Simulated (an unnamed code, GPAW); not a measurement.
# Dielectric function and optical constants of LiTaO2 (model structure), part 2 of 3

Aim: the dielectric function of LiTaO2 (model structure), and the optical constants that follow from it. The cell was made here by substitution or stacking, whether or not such a phase is known. It was built so: All S replaced by O and V replaced by Ta in the P-3m1 structure of LiVS2. The cell is first relaxed with the unnamed code.

GPAW 26.7.0; DFT, PBE, plane-wave PAW (GPAW data sets), scalar-relativistic, RPA, optical limit.

So far: Starting point; Relaxation.

## Step 3: Ground state

The self-consistent density comes first; it also tells whether there is a gap, which decides the occupations and the need for a Drude term.

This step: DFT, PBE, plane-wave PAW (GPAW data sets), scalar-relativistic, ground state (GPAW 26.7.0).

The input, gs.py:

```python
from ase import Atoms
from ase.dft.bandgap import bandgap
from gpaw import GPAW, PW, FermiDirac

atoms = Atoms(['Ta', 'O', 'O', 'Li'],
              cell=[[2.853370074491, 0.000000000029, 0.000000000000],
                    [-1.426685037271, 2.471090970893, 0.000000000000],
                    [0.000000000000, 0.000000000000, 5.576784711400]],
              scaled_positions=[[0.000000000000, 0.000000000000, 0.000000000000],
                                [0.666666666667, 0.333333333333, 0.744625672300],
                                [0.333333333333, 0.666666666667, 0.255374327700],
                                [0.000000000000, 1.000000000000, 0.500000000000]],
              pbc=[True, True, True])
atoms.calc = GPAW(mode=PW(500), xc='PBE', kpts={'size': (9, 9, 4), 'gamma': True},
                  occupations=FermiDirac(0.05), maxiter=150, txt='gs.txt')
print('energy (eV)', atoms.get_potential_energy())
print('Fermi level (eV)', atoms.calc.get_fermi_level())
print('valence electrons', atoms.calc.get_number_of_electrons())
print('gap (eV)', bandgap(atoms.calc, output=None)[0])
print('direct gap (eV)', bandgap(atoms.calc, direct=True, output=None)[0])
atoms.calc.write('gs.gpw')
```

Command:

```sh
$ OMP_NUM_THREADS=1 python gs.py
```

Numbers of over 12 decimals in the logs are rounded to 6 here.

The program printed:

```text
__  _  _
 | _ |_)|_||  |
 |__||  | ||/\| - 26.7.0

Versions:
  Python: 3.12.14
  ASE:    3.29.0
  Numpy:  2.5.5
  Scipy:  1.18.1
  Libxc:  7.0.0

Input parameters:
  mode=PW(ecut=500.0),
  kpts=MonkhorstPack(size=(9, 9, 4), gamma=True),
  maxiter=150,
  occupations=Occupations(name='fermi-dirac', width=0.05, fixmagmom=False),
  xc=XC(name='PBE')

Diagonalizing LCAO Hamiltonian
Converting LCAO to pw mode

         Li    O

            O

           Ta

Atoms  # Å, Bohr magnetons
|   | symbol |         x |        y |        z |    initial magnetic moments |
| 0 |     Ta |  0.000000 | 0.000000 | 0.000000 | ( 0.0000,  0.0000,  0.0000) |
| 1 |      O |  1.426685 | 0.823697 | 4.152617 | ( 0.0000,  0.0000,  0.0000) |
| 2 |      O | -0.000000 | 1.647394 | 1.424168 | ( 0.0000,  0.0000,  0.0000) |
| 3 |     Li | -1.426685 | 2.471091 | 2.788392 | ( 0.0000,  0.0000,  0.0000) |

Unit cell  # Å
| periodic |         x |        y |        z |  lengths |     angles |
|      yes |  2.853370 | 0.000000 | 0.000000 | 2.853370 |  90.000000 |
|      yes | -1.426685 | 2.471091 | 0.000000 | 2.853370 |  90.000000 |
|      yes |  0.000000 | 0.000000 | 5.576785 | 5.576785 | 120.000000 |

Number of symmetries: 12
Symmetry operations  # r_c * U_cc + t_c -> r_c
|    | kind |            matrix            |
|  0 |  σ   |  1, 1, 0,  0,-1, 0,  0, 0, 1 |
|  1 |  S6  |  1, 1, 0, -1, 0, 0,  0, 0,-1 |
|  2 |  E   |  1, 0, 0,  0, 1, 0,  0, 0, 1 |
|  3 |  C2  |  1, 0, 0, -1,-1, 0,  0, 0,-1 |
|  4 |  C2  |  0, 1, 0,  1, 0, 0,  0, 0,-1 |
|  5 |  C3  |  0, 1, 0, -1,-1, 0,  0, 0, 1 |
|  6 |  S6  |  0,-1, 0,  1, 1, 0,  0, 0,-1 |
|  7 |  σ   |  0,-1, 0, -1, 0, 0,  0, 0, 1 |
|  8 |  σ   | -1, 0, 0,  1, 1, 0,  0, 0, 1 |
|  9 |  i   | -1, 0, 0,  0,-1, 0,  0, 0,-1 |
| 10 |  C3  | -1,-1, 0,  1, 0, 0,  0, 0, 1 |
| 11 |  C2  | -1,-1, 0,  0, 1, 0,  0, 0,-1 |

BZ-sampling:
  Number of BZ points: 324
  Number of IBZ points: 43

  Monkhorst-Pack size: [9, 9, 4]
  Monkhorst-Pack shift: [0.0, 0.0, 0.125]

K-points  # in reciprocal-cell coordinates
|     |                                coordinates |     weight |
|   0 | (  0.00000000,   0.00000000,   0.00000000) | 0.00308642 |
|   1 | (  0.00000000,   0.00000000,   0.25000000) | 0.00617284 |
|   2 | (  0.00000000,   0.00000000,   0.50000000) | 0.00308642 |
|   3 | (  0.11111111,   0.00000000,  -0.25000000) | 0.01851852 |
|   4 | (  0.11111111,   0.00000000,   0.00000000) | 0.01851852 |
|   5 | (  0.11111111,   0.00000000,   0.25000000) | 0.01851852 |
|   6 | (  0.11111111,   0.00000000,   0.50000000) | 0.01851852 |
|   7 | (  0.22222222,  -0.11111111,   0.00000000) | 0.01851852 |
|   8 | (  0.22222222,  -0.11111111,   0.25000000) | 0.03703704 |
|   9 | (  0.22222222,  -0.11111111,   0.50000000) | 0.01851852 |
| ... |                                            |            |
|  42 | (  0.44444444,   0.44444444,   0.50000000) | 0.01851852 |

Plane wave coefficients: 1010
Cutoff: 500.0 eV

Spin-components: 1 (collinear spins)
Bands:           20
Projectors:      19
Spin-degeneracy: 2
Datatype:        complex128

Parallelization:
  kpt:    1
  domain: 1
  band:   1

Density:
  Valence electrons: 26.0
  Components: 1
  Grid points: [15 15 30]
  Charge: 0.0  # |e|

Potential:
  Grid points: [15 15 30]

species:
  Ta:
    name:    Tantalum
    id:
    Z:       73.0
    valence: 13
    core:    60
    charge:  0.0  # [|e|]
    compensation charges:
      type: gauss
      rc: 0.42  # [Å]
      lmax: 2
    cutoffs:
      filter: 2.36  # [Å]
      core: 3.45  # [Å]
    projectors
    | kind |    occ | energy [eV] | rcut [Å] |
    |   5s |  2.000 |     -72.790 |    1.365 |
    |   6s |  2.000 |      -5.429 |    1.365 |
    |   5p |  6.000 |     -39.427 |    1.349 |
    |   6p |  0.000 |      -1.396 |    1.349 |
    |   5d |  3.000 |      -3.603 |    1.307 |
    |    d |        |      23.609 |    1.307 |

    Using partial waves for Ta as LCAO basis

  O:
    name:    Oxygen
    id:
    Z:       8.0
    valence: 6
    core:    2
    charge:  0.0  # [|e|]
    compensation charges:
      type: gauss
      rc: 0.21  # [Å]
      lmax: 2
    cutoffs:
      filter: 1.17  # [Å]
      core: 0.83  # [Å]
    projectors
    | kind |    occ | energy [eV] | rcut [Å] |
    |   2s |  2.000 |     -23.961 |    0.688 |
    |   2p |  4.000 |      -9.029 |    0.598 |
    |    s |        |       3.251 |    0.688 |
    |    p |        |      18.182 |    0.598 |
    |    d |        |       0.000 |    0.619 |

    Using partial waves for O as LCAO basis

  Li:
    name:    Lithium
    id:
    Z:       3.0
    valence: 1
    core:    2
    charge:  0.0  # [|e|]
    compensation charges:
      type: gauss
      rc: 0.33  # [Å]
      lmax: 2
    cutoffs:
      filter: 1.91  # [Å]
      core: 2.55  # [Å]
    projectors
    | kind |    occ | energy [eV] | rcut [Å] |
    |   2s |  1.000 |      -2.874 |    1.058 |
    |   2p |  0.000 |      -1.090 |    1.058 |
    |    s |        |      24.337 |    1.058 |

    Using partial waves for Li as LCAO basis

Reference energy: -428456.933823  # eV

eigensolver:
  PPCG
  Converge bands: occupied
  niter=2

density mixing:
  MSR1-Mixer
  Pratt-step length: 0.05
  Maximum mixing coefficient: 0.75
  Old densities: 10
  SVD Regularization: 0.005
  Good broyden scale: 1.0
  Trust region scale: 1.0
  Backstep threshold: 4.0
  History deletion threshold: 6.0
  Fourier metric: weight=20.0, sigma=0.015

occupation numbers:
  Fermi-Dirac:
    width: 0.0500  # eV

poisson solver:
  ecut: 4000.0  # eV

xc functional:
  name: PBE with 2 nearest neighbor stencil

convergence criteria:
- Maximum [total energy] change in last 3 cyles: 0.0005 eV / valence electron
- Maximum integral of absolute [dens]ity change: 0.0001 electrons / valence electron
- Maximum integral of absolute [eigenst]ate change: 4e-08 eV^2 / valence electron
maximum number of iterations: 150

SCF iterations
|iter     |      energy | eigst |  dens |
|iter:   1||  -32.200004 | +0.01 |       |
|iter:   2||  -31.394108 | -1.87 | -0.93 |
|iter:   3||  -29.807121 | -0.83 | -1.00 |
|iter:   4||  -29.777606 | -2.13 | -1.54 |
|iter:   5||  -29.788961 | -2.75 | -1.74 |
|iter:   6||  -29.788720c| -3.60 | -2.29 |
|iter:   7||  -29.788800c| -5.04 | -3.04 |
|iter:   8||  -29.788809c| -6.59 | -3.63 |
|iter:   9||  -29.788810c| -7.41c| -4.10c|

Converged in 9 steps
Energy contributions relative to reference atoms: (reference = -428456.933823)

Energy contributions:
  Kinetic:          24.607394
  Coulomb:         -25.368990
  Zero:             -0.071753
  External:          0.000000
  Xc:              -28.952492
  Entropy:          -0.005940
  Spinorbit:         0.000000
  ----------------------------
  Free energy:     -29.791780
  Extrapolated:    -29.788810

dipole moment: (-5.929627, -10.270415, -19.980860)  # |e|*Ang

Fermi level: 9.293
Eigenvalues  # (at kpt = [0.000, 0.000, 0.000])
| band index |      eig [eV] | occ [0-2] |
|          0 |       -59.334 |     2.000 |
|        ... |               |           |
|          5 |        -9.966 |     2.000 |
|          6 |         0.929 |     2.000 |
|          7 |         4.459 |     2.000 |
|          8 |         4.459 |     2.000 |
|          9 |         5.044 |     2.000 |
|         10 |         6.199 |     2.000 |
|         11 |         6.200 |     2.000 |
|         12 |         8.077 |     2.000 |
|         13 |        10.119 |     0.000 |
|         14 |        10.119 |     0.000 |
|         15 |        12.257 |     0.000 |
|         16 |        13.708 |     0.000 |
|         17 |        13.709 |     0.000 |
|         18 |        15.616 |     0.000 |
|         19 |        18.861 |     0.000 |

No gap
No difference between direct/indirect transitions

--- standard output ---
energy (eV) -29.788810
Fermi level (eV) 9.293295
valence electrons 26.0
gap (eV) 0.0
direct gap (eV) 0.0
```

Numbers from this step:

| Item | Value |
| --- | --- |
| energy | -29.79 eV |
| Fermi energy | 9.293 eV |
| electrons | 26 |

There are states at the Fermi level within the smearing, so the occupations stay smeared and the carriers get a Drude term.

## Step 4: Bands for the response

The response needs many more empty bands than the density does.

This step: DFT, PBE, plane-wave PAW (GPAW data sets), scalar-relativistic, bands at fixed density (GPAW 26.7.0).

The input, nscf.py:

```python
from ase.dft.bandgap import bandgap
from gpaw import GPAW, FermiDirac

calc = GPAW('gs.gpw').fixed_density(kpts={'size': (13, 13, 6), 'gamma': True}, nbands=40, convergence={'bands': 34},
                                    occupations=FermiDirac(0.05), txt='nscf.txt')
print('gap (eV)', bandgap(calc, output=None)[0])
print('direct gap (eV)', bandgap(calc, direct=True, output=None)[0])
print('top band over the Fermi level (eV)', min(calc.get_eigenvalues(kpt=k)[33] for k in range(len(calc.get_ibz_k_points()))) - calc.get_fermi_level())
calc.write('full.gpw', mode='all')
```

Command:

```sh
$ OMP_NUM_THREADS=1 python nscf.py
```

The program printed:

```text
Diagonalizing LCAO Hamiltonian
Converting LCAO to pw mode
convergence criteria:
- Maximum integral of absolute [eigenst]ate change: 4e-08 eV^2 / valence electron
maximum number of iterations: 150

SCF iterations
|iter     |      energy | eigst |  dens |
|iter:   1||             | +3.02 |       |
|iter:   2||             | +1.46 |       |
|iter:   3||             | +0.54 |       |
|iter:   4||             | -0.36 |       |
|iter:   5||             | -1.08 |       |
|iter:   6||             | -1.89 |       |
|iter:   7||             | -2.65 |       |
|iter:   8||             | -3.54 |       |
|iter:   9||             | -4.36 |       |
|iter:  10||             | -5.29 |       |
|iter:  11||             | -6.14 |       |
|iter:  12||             | -6.97 |       |
|iter:  13||             | -7.57c|       |
SCF steps: 13
  __  _  _
 | _ |_)|_||  |
 |__||  | ||/\| - 26.7.0

Versions:
  Python: 3.12.14
  ASE:    3.29.0
  Numpy:  2.5.5
  Scipy:  1.18.1
  Libxc:  7.0.0

Input parameters:
  mode=PW(ecut=500.0),
  convergence={'bands': 34},
  gpts=array([15, 15, 30]),
  kpts=MonkhorstPack(size=(13, 13, 6), gamma=True),
  maxiter=150,
  nbands=40,
  occupations=Occupations(name='fermi-dirac', width=0.05, fixmagmom=False),
  parallel={},
  xc=XC(name='PBE')

--- standard output ---
gap (eV) 0.0
direct gap (eV) 0.0
top band over the Fermi level (eV) 26.143538
```

## Step 5: Dielectric function, RPA

Local fields let the induced charge screen the field inside the cell, which as a rule lowers ε, most along directions where the density is uneven.

This step: DFT, PBE, plane-wave PAW (GPAW data sets), scalar-relativistic, RPA, optical limit (GPAW 26.7.0).

The input, df.py:

```python
from gpaw.response.df import DielectricFunction

df = DielectricFunction('full.gpw', frequencies={'type': 'nonlinear', 'domega0': 0.03, 'omega2': 8},
                        ecut=60,
                        eta=0.2,
                        nbands=34,
                        rate=0.1,
                        txt='df.txt')
for direction in ['x', 'z']:
    df.get_dielectric_function(xc='RPA', direction=direction, filename=f'df_{direction}.csv')
```

Command:

```sh
$ OMP_NUM_THREADS=1 python df.py
```

The program printed:

```text
Using integrator: PointIntegrator
NonLinearFrequencyDescriptor(from 0.000 to 100.485 eV, 541 points)
Nonperiodic BCs:  [False False False]
Using integrator: PointIntegrator
NonLinearFrequencyDescriptor(from 0.000 to 100.485 eV, 541 points)
Nonperiodic BCs:  [False False False]
Using integrator: PointIntegrator

Calculating chi0 body with:
    Ground state adapter containing:
    Number of spins: 1
    Number of kpoints: 1014
    Number of irreducible kpoints: 112
    Number of completely occupied states: 12
    Number of partially occupied states: 14

    Linear response parametrization:
    q_c: [0.0, 0.0, 0.0]
    Number of frequency points: 541
    Planewave cutoff: 60.0
    Number of bands: 34
    Number of planewaves: 37
    Broadening (eta): 0.2

Integrating chi0 body.

Symmetries of q_c:
    Direct symmetries (Uq -> q): 12
    Indirect symmetries (TUq -> q): 0
In total 12 allowed symmetries.

112 groups of equivalent kpoints. 88.954635% reduction.

Integral kind: spectral function

Calculating chi0 optical extensions with:
    Ground state adapter containing:
    Number of spins: 1
    Number of kpoints: 1014
    Number of irreducible kpoints: 112
    Number of completely occupied states: 12
    Number of partially occupied states: 14

    Linear response parametrization:
    Number of frequency points: 541
    Planewave cutoff: 60.0
    Number of bands: 34
    Number of planewaves: 37
    Broadening (eta): 0.2
Integrating chi0 head and wings.

Symmetries of q_c:
    Direct symmetries (Uq -> q): 12
    Indirect symmetries (TUq -> q): 0
In total 12 allowed symmetries.

112 groups of equivalent kpoints. 88.954635% reduction.

Integral kind: spectral function wings

Calculating drude chi0 with:
    Number of frequency points:541
    Plasma frequency decay rate: 0.1 eV

    Ground state adapter containing:
    Number of spins: 1
    Number of kpoints: 1014
    Number of irreducible kpoints: 112
    Number of completely occupied states: 12
    Number of partially occupied states: 14

Symmetries of q_c:
    Direct symmetries (Uq -> q): 12
    Indirect symmetries (TUq -> q): 0
In total 12 allowed symmetries.

112 groups of equivalent kpoints. 88.954635% reduction.

Integral kind: intraband
Plasma frequency:
[[3.29-0.j 0.  -0.j 0.  +0.j]
 [0.  -0.j 3.29-0.j 0.  -0.j]
 [0.  -0.j 0.  -0.j 0.55-0.j]]
```

Sum at mesh points, not converged in k. The Im ε by photon energy; read off at these points:

| photon energy (eV) | E ∥ x | E ∥ z |
| --- | --- | --- |
| 0.50 | 66.6 | 3.32 |
| 1.00 | 31.4 | 1.86 |
| 1.50 | 12.7 | 0.828 |
| 2.00 | 4.48 | 0.365 |
| 2.50 | 2.19 | 0.228 |
| 3.00 | 1.32 | 0.214 |
| 3.50 | 1.41 | 0.284 |
| 3.85 | 2.27 | 0.602 |
| 4.00 | 2.04 | 0.860 |
| 4.50 | 1.86 | 1.12 |
| 5.00 | 1.46 | 1.15 |
| 5.50 | 1.42 | 0.972 |
| 6.00 | 2.33 | 1.06 |
| 6.50 | 3.06 | 1.02 |
| 7.00 | 4.29 | 1.02 |
| 7.50 | 5.54 | 1.27 |
| 8.00 | 5.95 | 1.62 |
| 8.15 | 6.27 | 1.85 |
| 8.50 | 5.84 | 2.30 |
| 9.00 | 5.83 | 2.93 |
| 9.50 | 5.27 | 3.58 |
| 10.00 | 4.46 | 3.77 |
| 10.50 | 3.03 | 4.45 |
| 11.00 | 2.14 | 4.24 |
| 11.50 | 1.61 | 3.70 |
| 12.00 | 1.51 | 4.37 |
| 12.26 | 1.45 | 5.13 |
| 12.50 | 1.41 | 4.30 |
| 13.00 | 1.13 | 2.65 |
| 13.50 | 1.15 | 2.35 |
| 14.00 | 1.18 | 2.50 |
| 14.50 | 1.33 | 2.08 |
| 15.00 | 1.53 | 1.81 |
| 15.50 | 1.45 | 1.68 |
| 16.00 | 1.55 | 2.00 |
| 16.34 | 1.57 | 1.88 |
| 16.50 | 1.54 | 1.86 |
| 17.00 | 1.44 | 2.04 |
| 17.50 | 1.31 | 1.85 |
| 18.00 | 1.37 | 1.77 |
| 18.50 | 1.39 | 1.80 |
| 19.00 | 1.32 | 1.73 |
| 19.50 | 1.43 | 1.38 |
| 20.00 | 1.39 | 1.08 |
| 20.50 | 1.40 | 0.988 |
| 21.00 | 1.36 | 0.889 |
| 21.50 | 1.17 | 0.783 |

[end of part 2 of 3]

[Machine, clock and banner lines and Python warnings are left out of the logs.]

[Logs are printed without paths, hosts, clocks, repeated set-up lines and the standing remarks that a program may print on its own settings, such as how far it seeks lower states.]

[Hosts, paths, dates, database ids (printed as entryN), source tags and the programs' standing remarks are cut or masked in the printed files.]
